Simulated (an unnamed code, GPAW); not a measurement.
# 2H-TaSeTe bilayer, 2H (AA'): simulated STM images

What would a tunnelling microscope show on 2H-TaSeTe bilayer, 2H (AA')?

Main program and level: GPAW 26.7.0 and the unnamed code; unnamed-code plane waves; layer without images along its normal, relaxation of atoms and in-plane cell, with D3(BJ) dispersion, in the first sound run; inputs show where later runs differ.

Report form: the programs' logs are mostly left out.

### 1. The structure

The cell holds 6 atoms: 2 Te, 2 Ta and 2 Se. Its edges and angles: a = 3.722 Å, b = 3.722 Å, c = 24.615 Å, α = 90.0°, β = 90.0°, γ = 120.0°. Regions: layer 1: 2H-TaSeTe, 3 atoms (1 Te, 1 Ta and 1 Se); layer 2: 2H-TaSeTe, 3 atoms (1 Te, 1 Ta and 1 Se). Vacuum lies along c.

### 2. Relaxation

The atoms are relaxed first, since the surface dipole, and with it the work function, follows the positions of the outer layers.

File input.yaml:

```yaml
crystal:
  lattice:
    - [3.72226, 0.0, 0.0]
    - [-1.86113, 3.2235717195, 0.0]
    - [0.0, 0.0, 24.6148837049]
  atoms:
    - { symbol: Te, position: [0.3333333333, 0.6666666667, 0.284380787] }
    - { symbol: Ta, position: [0.0, 0.0, 0.3652914175], spin: 1.0 }
    - { symbol: Se, position: [0.3333333333, 0.6666666667, 0.4349986772] }
    - { symbol: Te, position: [0.0, 0.0, 0.5650013228] }
    - { symbol: Ta, position: [0.3333333333, 0.6666666667, 0.6459119532], spin: 1.0 }
    - { symbol: Se, position: [0.0, 0.0, 0.715619213] }
  periodic: [true, true, false]
magnetization:
  spin_polarized: true
kpoints:
  mp_grid: { grid: [9, 9, 1] }
hamiltonian:
  xc: pbe
  dispersion: d3bj
scf:
  occupations: { method: fermi_dirac, width: 0.05 }
relax:
  f_tol: 0.01
  max_steps: 90
  cell: {}
```

The run is started by

```console
> dft run input.yaml --threads 4 --pin off --max-ram 8192MiB --backend cpu --events-out ev --progress --plain --runs-dir out
```

Run time: 3.9 min. Hardware: 4 threads of Intel Xeon Platinum 8488C (Sapphire Rapids), shared host; peak memory 1.6 GiB.

Step by step:

| step | energy less that of the first step (eV) | largest force component (eV/Å) | volume (Å³) |
| --- | --- | --- | --- |
| 1 | 0.0000 | 1.8272 | 540.31 |
| 2 | -0.7302 | 0.7721 | 518.91 |
| 3 | -0.9654 | 0.2011 | 485.00 |
| 4 | -0.9547 | 0.1940 | 488.55 |
| 5 | -0.9716 | 0.0267 | 487.36 |
| 6 | -0.9717 | 0.0105 | 488.12 |
| 7 | -0.9717 | 0.0010 | 487.92 |
| 8* | -0.9696 | 0.0013 | 487.92 |

Relaxation steps marked * repeat the geometry before them on a plane-wave basis chosen anew for their cell, so energy and pressure can jump there. Relaxation step 4 was tried and not accepted.

The run keeps the 6 symmetry operations that it works with, so distortions that break them were not tested.

| cell as run | before | after | change |
| --- | --- | --- | --- |
| a (Å) | 3.722 | 3.537 | -5.0 % |
| b (Å) | 3.722 | 3.537 | -5.0 % |

The atoms that moved most (Å, along periodic axes as changes of fractional coordinates times the final cell, across vacuum about the mean position):

| atom | dx | dy | dz | length |
| --- | --- | --- | --- | --- |
| Se6 | 0.000 | 0.000 | -0.253 | 0.253 |
| Te1 | 0.000 | 0.000 | 0.242 | 0.242 |
| Ta2 | 0.000 | 0.000 | 0.165 | 0.165 |
| Ta5 | 0.000 | 0.000 | -0.140 | 0.140 |
| Te4 | 0.000 | 0.000 | -0.062 | 0.062 |
| Se3 | 0.000 | 0.000 | 0.048 | 0.048 |

The relaxed structure:

```cif
data_structure
_symmetry_space_group_name_H-M 'P 1'
_symmetry_Int_Tables_number 1
_cell_length_a 3.5372
_cell_length_b 3.5372
_cell_length_c 45.0298
_cell_angle_alpha 90.000
_cell_angle_beta 90.000
_cell_angle_gamma 120.000
_cell_volume 487.92
loop_
_atom_site_label
_atom_site_type_symbol
_atom_site_fract_x
_atom_site_fract_y
_atom_site_fract_z
_atom_site_occupancy
Te1 Te 0.33333 0.66667 0.16082 1
Ta2 Ta 0.00000 0.00000 0.20335 1
Se3 Se 0.33333 0.66667 0.23884 1
Te4 Te 0.00000 0.00000 0.30748 1
Ta5 Ta 0.33333 0.66667 0.34997 1
Se6 Se 0.00000 0.00000 0.38556 1
```

Numbers from this step:

- free energy: -44768.3444 eV
- smearing term TS: 0.05205 eV
- magnetization: 0.1280 μB
- absolute magnetization: 0.4325 μB
- site moments: -0.006102, -0.06663, -0.008123, 0.01001, 0.1246, 0.01647 μB
- symmetry operations: 6

Site moment by atom:

| atom | site moment (μB) |
| --- | --- |
| Te1 | -0.006 |
| Ta2 | -0.067 |
| Se3 | -0.008 |
| Te4 | 0.010 |
| Ta5 | 0.125 |
| Se6 | 0.016 |

The relaxation lowered the energy of the cell by 0.970 eV.

### 3. The slab's potential

The work function is the vacuum plateau of the electrostatic potential less the Fermi level; a dipole layer lets the two faces have plateaus of their own.

This step: GPAW, PAW setups; slab in vacuum (GPAW 26.7.0).

The cell differs from the one that the last finished run ended in (c 45.030 → 24.120 Å).

File run.py:

```python
import json
import numpy as np
from ase import Atoms
from ase.dft.stm import STM
from gpaw import GPAW, PW

slab = Atoms(
    ['Te', 'Ta', 'Se', 'Te', 'Ta', 'Se'],
    positions=[
        [-0.00000, 2.04220, 7.00000],
        [-0.00000, -0.00000, 8.91511],
        [-0.00000, 2.04220, 10.51327],
        [-0.00000, -0.00000, 13.60391],
        [-0.00000, 2.04220, 15.51708],
        [-0.00000, -0.00000, 17.11997]],
    cell=[[3.5372, -0.0, 0.0], [-1.7686, 3.06331, -0.0], [0.0, -0.0, 24.12]],
    pbc=[True, True, False],
    magmoms=[0.0, 1.0, 0.0, 0.0, 1.0, 0.0])

slab.calc = GPAW(mode=PW(400), xc='PBE', kpts={'size': (9, 9, 1), 'gamma': True},
                 occupations={'name': 'fermi-dirac', 'width': 0.05}, nbands='160%',
                 convergence={'density': 1e-05}, maxiter=200,
                 poissonsolver={'dipolelayer': 'xy'},
                 symmetry={'tolerance': 1e-3}, txt='slab.txt')
result = {}
energy = slab.get_potential_energy()
fermi = slab.calc.get_fermi_level()
v = slab.calc.get_electrostatic_potential().mean((0, 1)) - fermi
n = slab.calc.get_pseudo_density().mean((0, 1))
L = slab.cell[2, 2]
z = np.arange(len(v)) * L / len(v)
low, high = slab.positions[:, 2].min(), slab.positions[:, 2].max()
below, above = np.interp([low - 4.8, high + 4.8], z, v)
slopes = [np.interp(x, z, np.gradient(v, z)) for x in (low - 4.8, high + 4.8)]
eps = np.array([[slab.calc.get_eigenvalues(k, s) for k in range(len(slab.calc.get_ibz_k_points()))]
                for s in range(slab.calc.get_number_of_spins())]) - fermi
top, bottom = eps[eps < 0].max(), eps[eps > 0].min()
dipole = slab.get_dipole_moment()[2]
print(f'energy {energy:.4f} eV, Fermi level {fermi:.4f} eV, dipole {dipole:.5f} e A')
print(f'potential 4.8 A off the faces, from the Fermi level: lower {below:.4f} eV, upper {above:.4f} eV')
print(f'slope of the potential there: lower {slopes[0]:.5f}, upper {slopes[1]:.5f} eV/A')
print(f'nearest levels on the mesh: {top:.4f} and {bottom:.4f} eV')
print('magnetic moment', round(slab.get_magnetic_moment(), 3))
result.update(energy=energy, fermi=fermi, dipole=dipole, below=below, above=above, slopes=slopes, edges=[top, bottom],
              z=z.tolist(), v=v.tolist(), n=n.tolist(), positions=slab.positions.tolist(),
              forces=slab.get_forces(apply_constraint=False).tolist(), moments=slab.get_magnetic_moments().tolist())

# Images need the states of the whole zone, up to time reversal
slab.calc = slab.calc.fixed_density(symmetry={'point_group': False}, txt='states.txt',
                                    convergence={'bands': 'CBM+1.8'})
stm = STM(slab)
result['stm'] = []
for bias in [-2.0, -1.0, 1.5]:
    height = high + 3.5
    current = stm.get_averaged_current(bias, height)
    x, y, h = stm.scan(bias, current)
    i, f = divmod(height / L * stm.ldos.shape[2], 1)
    I = abs((1 - f) * stm.ldos[:, :, int(i)] + f * stm.ldos[:, :, int(i) + 1])
    print(f'bias {bias} V: mean current at 3.5 A {current:.4e}, corrugation {np.ptp(h):.4f} A')
    result['stm'].append(dict(bias=bias, current=current, h=(h - high).tolist(), I=I.tolist()))
json.dump(result, open('result.json', 'w'))
```

The run is started by

```console
> OMP_NUM_THREADS=1 OPENBLAS_NUM_THREADS=1 python run.py
```

Numbers from this step:

| Item | Value |
| --- | --- |
| dipole along the normal | -0.01435 e·Å |
| levels nearest the Fermi level on the mesh | -0.01694, 0.006897 eV from the Fermi level |
| upper work function | 5.136 eV |
| lower work function | 4.905 eV |
| site moments | 0.003390, 0.07467, 0.003861, 0.007452, 0.1627, 0.009724 μB |
| corrugation -2 | 0.5030 Å |
| corrugation -1 | 0.5335 Å |
| corrugation 1.5 | 0.2237 Å |
| sum of the site moments | 0.2618 μB |

The electrostatic potential energy of an electron (without an applied field's), less the Fermi level, planar mean oscillates, so the rows of the table below give means over windows of 1.99 Å about each position, cut where the curve ends. Its maxima inside the range that stand out by 2 % of the span (Å: eV): 8.0: -3.66, 9.8: -5.68, 12.0: 3.79, 14.5: -3.73, 16.4: -5.59. Its minima: 7.0: -20.5, 8.9: -18.1, 10.6: -17.2, 13.6: -20.4, 15.5: -18.1, 17.1: -17.4.

The electrostatic potential energy of an electron (without an applied field's), less the Fermi level, planar mean by z; means over each step:

z (Å), electrostatic potential energy of an electron (without an applied field's), less the Fermi level, planar mean (eV) and a bar from the least value:
```
     0.99        4.9 ##############################
     2.98        4.9 ##############################
     4.97        4.2 ############################
     6.96      -10.1 #
     8.95      -10.6 
    10.94       -5.9 #########
    12.93       -6.8 #######
    14.92      -10.7 
    16.91       -9.1 ###
    18.90        4.4 #############################
    20.89        5.1 ##############################
    22.88        5.1 ##############################
```

The pseudo valence density, planar mean by z:

z (Å), pseudo valence density, planar mean (e/Å³) and a bar from the least value:
```
     0.00       0.00 
     0.65       0.00 
     1.29       0.00 
     1.94       0.00 
     2.58       0.00 
     3.23       0.00 
     3.88       0.00 
     4.52       0.00 
     5.17       0.02 
     5.81       0.10 ###
     6.46       0.30 ########
     7.11       0.14 ####
     7.75       0.35 ##########
     8.40       0.50 ##############
     9.04       1.02 ############################
     9.69       0.42 ############
    10.34       0.30 ########
    10.98       0.33 #########
    11.63       0.09 ###
    12.28       0.08 ##
    12.92       0.27 #######
    13.57       0.11 ###
    14.21       0.37 ##########
    14.86       0.40 ###########
    15.51       1.08 ##############################
    16.15       0.46 #############
    16.80       0.40 ###########
    17.44       0.34 #########
    18.09       0.12 ###
    18.74       0.02 #
    19.38       0.00 
    20.03       0.00 
    20.67       0.00 
    21.32       0.00 
    21.97       0.00 
    22.61       0.00 
    23.26       0.00 
    23.90       0.00
```

Tip height over the top atom over a1 and a2. Sample bias -2 V, constant current at the mean current 3.5 Å over the top atom.

Values in Å, 12 rows by 16 columns, each cell a mean:
```
3.68 3.67 3.63 3.57 3.52 3.45 3.39 3.34 3.35 3.41 3.47 3.53 3.59 3.64 3.67 3.69
3.65 3.62 3.57 3.51 3.45 3.37 3.31 3.30 3.33 3.41 3.48 3.54 3.59 3.64 3.66 3.67
3.57 3.53 3.48 3.41 3.33 3.27 3.24 3.26 3.33 3.41 3.48 3.53 3.57 3.60 3.61 3.60
3.51 3.46 3.39 3.32 3.26 3.21 3.21 3.26 3.33 3.41 3.47 3.51 3.54 3.55 3.55 3.54
3.42 3.37 3.31 3.27 3.24 3.23 3.25 3.29 3.34 3.40 3.45 3.47 3.49 3.49 3.48 3.46
3.37 3.34 3.32 3.31 3.30 3.30 3.32 3.34 3.37 3.40 3.42 3.44 3.44 3.44 3.43 3.40
3.41 3.41 3.42 3.42 3.42 3.41 3.41 3.40 3.40 3.40 3.40 3.40 3.40 3.40 3.40 3.40
3.48 3.49 3.50 3.50 3.50 3.49 3.47 3.44 3.42 3.40 3.38 3.38 3.39 3.41 3.43 3.46
3.56 3.58 3.58 3.58 3.56 3.53 3.51 3.47 3.43 3.40 3.39 3.40 3.43 3.47 3.50 3.53
3.63 3.64 3.64 3.62 3.59 3.55 3.51 3.47 3.42 3.40 3.40 3.43 3.48 3.52 3.56 3.60
3.68 3.68 3.67 3.64 3.60 3.55 3.50 3.45 3.40 3.40 3.43 3.48 3.53 3.58 3.63 3.66
3.69 3.69 3.67 3.63 3.57 3.52 3.46 3.41 3.38 3.40 3.45 3.51 3.56 3.62 3.66 3.69
```
Columns: a1 from 0 to 0.944; rows upwards: a2 from 0 to 0.944.

Local density of states summed over the bias window over a1 and a2. Sample bias -2 V, constant height 3.5 Å over the top atom.

Ten even steps from '_' (1.74 × 1e-5 arbitrary) to '@' (6.34 × 1e-5 arbitrary):
```
@@@@%%**++--::........::--++**%%@@@@
%%%%##++==::..........::==++##%%%%@@
##**++==::....____....::==++**##%%%%
**++==::....______....::==++****##**
==--::....________....::--==++++++++
--::....__________....::--==========
::....____________....::------------
......__________......::::::--::::::
......................::::::::::::..
......................::::::::::....
::::::::::::::::::::::........::::::
----======------::::::......::::::--
==++++++++====--::::::....::::::--==
****##****++==----::::..::::----==++
##%%%%##**++==--::::::::::::--==++**
%%@@%%%%##++==--::::..::::--==++##%%
@@@@@@%%**++==--::....::--==++**%%@@
@@@@%%##**==--::......::--==**##%%@@
```
Columns: a1 from 0 to 0.944; rows upwards: a2 from 0 to 0.944.

Tip height over the top atom over a1 and a2. Sample bias -1 V, constant current at the mean current 3.5 Å over the top atom.

Ten even steps from '_' (3.15 Å) to '@' (3.68 Å):
```
@@@@@@%%##**++==----==++**##%%@@@@@@
@@@@%%##**++==------==++**##%%@@@@@@
@@%%##**++==--::::--==++**##%%@@@@@@
%%##**++==::......::==++**##%%%%%%%%
##**++==::..____..::==++**####%%%%##
**++==--..______..--==++**##########
++==--::..____..::--==++************
==----::......::----==++**********++
==------::::------==++++++++++++++++
==================++++++++++++++++++
++++++++++++++++++++++++++++++++++++
******************++++++++++++++****
##############****++++++++++++****##
%%%%%%%%%%####****++++++++++****####
@@@@@@@@%%%%##****++++++++****##%%%%
@@@@@@@@%%%%##****++++++****##%%%%@@
@@@@@@@@%%####**++++++++**####%%@@@@
@@@@@@@@%%##**++======++**##%%@@@@@@
```
Columns: a1 from 0 to 0.944; rows upwards: a2 from 0 to 0.944.

Local density of states summed over the bias window over a1 and a2. Sample bias -1 V, constant height 3.5 Å over the top atom.

Values in units of 1e-5 arbitrary, 12 rows by 16 columns, each cell a mean:
```
1.8 1.7 1.6 1.4 1.1 1.0 0.8 0.8 0.8 0.9 1.0 1.2 1.4 1.6 1.8 1.8
1.7 1.5 1.3 1.1 0.9 0.8 0.7 0.7 0.7 0.9 1.0 1.2 1.4 1.6 1.7 1.7
1.4 1.2 1.0 0.9 0.7 0.6 0.6 0.6 0.7 0.9 1.0 1.2 1.4 1.5 1.5 1.5
1.1 1.0 0.8 0.7 0.6 0.5 0.5 0.6 0.7 0.9 1.0 1.2 1.3 1.3 1.3 1.3
0.9 0.8 0.7 0.6 0.6 0.6 0.6 0.7 0.8 0.9 1.0 1.1 1.1 1.1 1.1 1.0
0.8 0.8 0.7 0.7 0.7 0.7 0.7 0.8 0.8 0.9 1.0 1.0 1.0 1.0 1.0 0.9
0.9 0.9 0.9 0.9 0.9 0.9 0.9 0.9 0.9 1.0 1.0 1.0 1.0 1.0 1.0 0.9
1.0 1.1 1.1 1.1 1.1 1.1 1.0 1.0 1.0 1.0 1.0 1.0 1.0 1.0 1.0 1.0
1.3 1.4 1.4 1.4 1.3 1.2 1.2 1.1 1.0 1.0 1.0 1.0 1.0 1.1 1.2 1.2
1.6 1.6 1.6 1.5 1.4 1.3 1.2 1.1 1.0 1.0 1.0 1.0 1.1 1.2 1.3 1.5
1.8 1.8 1.7 1.6 1.5 1.3 1.1 1.0 0.9 0.9 1.0 1.1 1.2 1.4 1.6 1.7
1.9 1.9 1.7 1.6 1.4 1.2 1.0 0.9 0.9 0.9 1.0 1.2 1.3 1.5 1.7 1.8
```
Columns: a1 from 0 to 0.944; rows upwards: a2 from 0 to 0.944.

Tip height over the top atom over a1 and a2. Sample bias 1.5 V, constant current at the mean current 3.5 Å over the top atom.

Ten even steps from '_' (3.39 Å) to '@' (3.62 Å):
```
@@@@%%##**==--::::::::--==**##%%@@@@
@@%%##**++--::......::--++**##%%@@@@
####**++--::........::--++**####%%%%
****++--::..______..::--++****######
++==--::..________..::--==++********
==--::..__________..::--==++++++++++
--::....________....::--============
::::....______....::::----======----
::::............::::::------------::
::::::::::::::::::::::::------::::::
--------------------::::::::::::----
====++++++======------::::::------==
++********++++====----::::----====++
**######****++====----::----====++**
##%%%%####**++====--::::--====++**##
@@@@@@%%##**++==----::----==++**##%%
@@@@@@%%##**++==--::::--==++**##%%@@
@@@@@@##**++==--::::::--==++**##@@@@
```
Columns: a1 from 0 to 0.944; rows upwards: a2 from 0 to 0.944.

Local density of states summed over the bias window over a1 and a2. Sample bias 1.5 V, constant height 3.5 Å over the top atom.

Values in units of 1e-5 arbitrary, 12 rows by 16 columns, each cell a mean:
```
4.6 4.4 4.2 3.9 3.6 3.4 3.2 3.1 3.1 3.2 3.4 3.7 4.0 4.3 4.5 4.6
4.3 4.1 3.9 3.6 3.3 3.1 3.0 3.0 3.1 3.2 3.4 3.7 4.0 4.2 4.4 4.4
3.9 3.7 3.4 3.2 3.0 2.9 2.9 2.9 3.0 3.2 3.4 3.7 3.9 4.0 4.1 4.1
3.6 3.4 3.2 3.0 2.9 2.9 2.9 2.9 3.0 3.2 3.4 3.6 3.7 3.8 3.8 3.7
3.3 3.1 3.0 2.9 2.9 2.9 2.9 3.0 3.1 3.2 3.3 3.4 3.5 3.5 3.5 3.4
3.2 3.1 3.0 3.0 3.0 3.0 3.0 3.1 3.1 3.2 3.3 3.3 3.4 3.3 3.3 3.2
3.2 3.2 3.2 3.2 3.2 3.2 3.2 3.2 3.2 3.2 3.2 3.2 3.2 3.2 3.2 3.2
3.4 3.5 3.5 3.5 3.5 3.5 3.4 3.3 3.3 3.2 3.2 3.2 3.2 3.3 3.3 3.4
3.8 3.9 4.0 3.9 3.8 3.7 3.6 3.4 3.3 3.2 3.2 3.3 3.3 3.4 3.6 3.7
4.2 4.3 4.3 4.2 4.0 3.8 3.6 3.4 3.3 3.2 3.2 3.3 3.5 3.6 3.8 4.0
4.6 4.6 4.5 4.3 4.0 3.8 3.5 3.4 3.2 3.2 3.3 3.5 3.7 3.9 4.2 4.4
4.7 4.6 4.4 4.2 3.9 3.6 3.4 3.2 3.2 3.2 3.4 3.6 3.9 4.1 4.4 4.6
```
Columns: a1 from 0 to 0.944; rows upwards: a2 from 0 to 0.944.

Site moment by atom:

| atom | site moment (μB) |
| --- | --- |
| Te1 | 0.003 |
| Ta2 | 0.075 |
| Se3 | 0.004 |
| Te4 | 0.007 |
| Ta5 | 0.163 |
| Se6 | 0.010 |

Force by atom:

| atom | x (eV/Å) | y (eV/Å) | z (eV/Å) | size |
| --- | --- | --- | --- | --- |
| Te1 | 0.000 | 0.000 | -0.118 | 0.118 |
| Ta2 | 0.000 | 0.000 | -0.115 | 0.115 |
| Se3 | 0.000 | 0.000 | 0.014 | 0.014 |
| Te4 | 0.000 | 0.000 | 0.046 | 0.046 |
| Ta5 | 0.000 | 0.000 | 0.030 | 0.030 |
| Se6 | 0.000 | 0.000 | 0.143 | 0.143 |

The potential is flat to 1.9e-4 eV/Å where it is read, so the vacuum is wide enough. The geometry is the other program's minimum (found with a dispersion term); here the largest force on a free atom is 0.14 eV/Å.

(Continued in part 2 of 3.)

[Logs are printed without paths, hosts, clocks, repeated set-up lines and the standing remarks that a program may print on its own settings, such as how far it seeks lower states.]

[Hosts, paths, dates, database ids (printed as entryN), source tags and the programs' standing remarks are cut or masked in the printed files.]
